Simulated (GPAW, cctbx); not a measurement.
# Reading charge transfer from structure factors

Sr2IrS4, I4/mmm (no. 139), a = 4.7149 Å, b = 4.7149 Å, c = 14.9552 Å, α = 90.00°, β = 90.00°, γ = 90.00°.

| atom | mult. | x | y | z |
| --- | --- | --- | --- | --- |
| Ir1 | 2 | 0 | 0 | 0 |
| Sr1 | 4 | 0 | 0 | 0.3593 |
| S1 | 4 | 0 | 0 | 0.1639 |
| S2 | 4 | 0 | 1/2 | 0 |

The cell comes from substitution in a known structure type and wasn't matched to any measured phase.

Absolute values of the static structure factors of the conventional cell from DFT (PBE, GPAW) against free spherical atoms, in electrons:

| hkl | d (Å) | free atoms | crystal |
| --- | --- | --- | --- |
| 002 | 7.478 | 153.70 | 153.76 |
| 101 | 4.497 | 86.47 | 86.81 |
| 004 | 3.739 | 42.29 | 42.41 |
| 103 | 3.425 | 202.28 | 201.52 |
| 110 | 3.334 | 266.92 | 267.26 |
| 112 | 3.045 | 39.69 | 38.83 |
| 105 | 2.526 | 184.06 | 184.41 |
| 006 | 2.493 | 285.75 | 286.45 |
| 114 | 2.488 | 49.70 | 50.11 |
| 200 | 2.357 | 332.74 | 332.81 |

**Question.** Which way does charge move, and which reflections show it best?

Project each element's phase sum on the total phase. At low angle |F| should rise if density moves to atoms that scatter in phase and fall if it moves to atoms that scatter against it.

| hkl | Ir in phase | Sr in phase | S in phase | change (e) | (%) |
| --- | --- | --- | --- | --- | --- |
| 002 | +2.0 | -0.8 | +2.1 | +0.06 | 0.0 |
| 101 | +2.0 | -2.5 | +2.1 | +0.34 | +0.4 |
| 004 | +2.0 | -3.7 | +1.8 | +0.12 | +0.3 |
| 103 | +2.0 | +3.5 | -4.0 | -0.76 | -0.4 |
| 110 | +2.0 | +4.0 | 0.0 | +0.34 | +0.1 |
| 112 | +2.0 | -0.8 | -5.9 | -0.86 | -2.2 |
| 105 | +2.0 | +1.2 | +1.7 | +0.36 | +0.2 |
| 006 | +2.0 | +2.2 | +8.0 | +0.69 | +0.2 |

Low-angle reflections that set elements apart and change by more than 0.05 e: 002, 101, 004, 103, 110, 112 and 105. The real-space density gives Voronoi charges Ir +0.16, Sr +0.28, S -0.18 e. The signs that these charges predict hold for 002, 101, 004, 103 and 112 and fail for 110 and 105, so the simple rule can't give the direction here. The reflections see the density near the nuclei and the atoms' change of size and shape; Voronoi cells count what crosses the midplanes.

Wall times of the underlying runs (Sr2IrS4), on shared hosts:

| program | run | level | atoms | k-mesh | cutoff | hardware | wall time |
| --- | --- | --- | --- | --- | --- | --- | --- |
| GPAW | relaxation | PBE | 7 | 3×3×3 | 570 eV | 4 MPI ranks of Arm Neoverse V2 | 3.7 min |
| GPAW | SCF and density | PBE | 7 | 4×4×4 | 450 eV | 4 MPI ranks of Arm Neoverse V2 | 34 s |
| cctbx | structure factors | – | – | – | – | 1 thread of Arm Neoverse V2 | 0.28 s |

Each time is that of one step. Some steps read the files of earlier runs, which need not all be listed here.
